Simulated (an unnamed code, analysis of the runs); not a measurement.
## trans-(CH=CH)1 chain with direct metal-carbon ends, between Au electrodes: current against bias, fitted and tested on a withheld row

System: trans-(CH=CH)1 chain with direct metal-carbon ends, between Au electrodes, 74 Au, 2 C and 2 H in the cell. Electrodes: Au; the apex atoms were set 4.916 Å apart; the free molecule is C=C. Cell as run: a = 8.825, b = 8.825, c = 26.195 Å, angles 90.0, 90.0, 60.0°, 78 atoms.

Method: DFT PBE, plane waves, PAW; relaxation of a junction, electrodes held but for their tips; Landauer integrals over the computed T(E), interpolated linearly between its energies (unnamed code). The program's warnings: xc potential rough in thin density. In the first junction the transmission at the Fermi level is large, so states of the bridge and its contacts reach the Fermi level; how far they do hangs on a level alignment that a semilocal functional gives only roughly. The mesh of 4 × 4 points across the current is coarse: where the lead's channel count steps, T(E) can show bumps that belong to the mesh. Spin-orbit coupling is left out, which matters for the bands of heavy atoms.

Current from the zero-bias T(E). The two levels move by half the bias each and T(E) is held rigid.

Results; the value marked ? is withheld:

```tsv
bias (V)	current (μA)
0	0.00
0.1	6.21
0.2	12.41
0.3	?
0.4	24.66
0.5	30.80
0.6	37.17
0.7	43.71
0.8	49.98
```

What current should the row at bias = 0.3 V hold? Fit a suitable law to the other rows.

**Law.** With a transmission fixed at zero bias and a window split evenly, the current is odd in the bias: the first term is the conductance and the next ones follow the change of the transmission across the window. In symbols, I = c1 V + c3 V³ + c5 V⁵, with current in μA.

**Fit.** Least squares on 7 rows gives c1 = 61.5058, c3 = 1.0598 and c5 = 0.87985.

```tsv
bias (V)	computed	fit	computed − fit
0.1	6.21	6.152	0.058
0.2	12.41	12.310	0.100
0.4	24.66	24.679	-0.019
0.5	30.80	30.913	-0.113
0.6	37.17	37.201	-0.031
0.7	43.71	43.565	0.145
0.8	49.98	50.036	-0.056
```

In this fit the linear term is a conductance of 0.794 G₀ (G₀ = 77.48 μS).

**Prediction.** At bias = 0.3 V the law predicts 18.482 μA. The computed value is 18.56 μA, 0.078 above the prediction (0.4 % of it). The row lies between fitted rows, so this is an interpolation. The miss is about equal to the rms residual of the fit, 0.086.

Cost of the run (unnamed code, SCF, transmission and DOS, PBE, HAu37C, 78 atoms, k-mesh 4×4×1, cutoff 420 eV): 2.9 min of wall time on 1 × NVIDIA GB200 (shared by up to 2 runs) with 16 threads of Arm Neoverse V2, shared host.

[Logs are printed without paths, hosts, clocks, repeated set-up lines and the standing remarks that a program may print on its own settings, such as how far it seeks lower states.]

[Hosts, paths, dates, database ids (printed as entryN), source tags and the programs' standing remarks are cut or masked in the printed files.]
